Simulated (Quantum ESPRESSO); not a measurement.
Al5Ga3N8 (Ga on 38 % of the Al sites, one arrangement): spectral function in the small cell's zone. The structure is tetragonal, space group I-4m2 (No. 119). The conventional cell has a = 6.258 Å, b = 6.258 Å, c = 8.850 Å, α = 90.00°, β = 90.00°, γ = 90.00°. Nearest to Al lie 4 N at 1.89 to 1.90 Å. Nearest to Ga lie 4 N at 1.94 Å. Nearest to Ga lie 4 N at 1.94 to 1.95 Å. Nearest to Al lie 4 N at 1.90 Å. Nearest to N lie 2 Al at 1.89 Å and 2 Ga at 1.94 Å. Nearest to N lie 3 Al at 1.90 Å and 1 Ga at 1.95 Å. It derives from AlN. Farther neighbours and most contacts between anions are not listed. The calculation used DFT, LDA, plane waves, ultrasoft GBRV pseudopotentials, scalar-relativistic in Quantum ESPRESSO 7.5, with cutoff 544.2 eV, 6×6×6 k-mesh, fd occupations, smearing width 0.02 eV, gbrv-lda-1.5, 74 bands, photon energies (21.2, 60, 150, 1486.7, 5414.7) eV, gaussian fwhm 0.15 eV, lorentzian fwhm at zero 0.2 eV, sample temperature 300 K, light unpolarised, analyser angle 90 deg from the beam (unpolarised) or the polarisation (linear), emission gaussian fwhm 0.2 eV, DOS method Gaussian in one of its runs. The least gap of the main run, on its meshes and path is 3.10 eV, the valence top among the solved points is 0.00 eV, weight 0.93 at (0.00, 0.00, 0.00) of the small cell's zone and the conduction bottom among the solved points is 3.10 eV, weight 0.97 at (0.00, 0.00, 0.00) of the small cell's zone. The weight of the stored levels near the edges (6 eV each way at most) held by levels of under half a state is 29 %, in 7.0 levels a point. It took 4 runs, 3.9 min in all on 8 MPI ranks of Arm Neoverse V1, shared host (the runs of this entry). In Al5Ga3N8 (Ga on 38 % of the Al sites, one arrangement), 56 % of the unfolded weight of the stored levels near the edges (6 eV each way at most) lies in levels of weight 0.8 or more, which follow one band of the small cell, and 29 % in levels under 0.5; close or degenerate levels can share a band's weight without a visible splitting, and the cell has a gap of 3.10 eV. At 21.2 eV the valence spectrum has its highest listed peaks within 10.5 eV at 1.1 eV (N 2p), 1.6 eV (N 2p), 2.5 eV (N 2p), 3.2 eV (N 2p) and 4.9 eV (N 2p). The structure was built from a prototype and need not be the compound's stable phase. Semilocal Kohn–Sham gaps are too small.

[Hosts, paths, dates, database ids (printed as entryN), source tags and the programs' standing remarks are cut or masked in the printed files.]

[Maps of the electrostatic potential energy from the unnamed code leave out the sawtooth potential of an applied field or a dipole correction, so their vacuum need not be flat; work functions include it.]
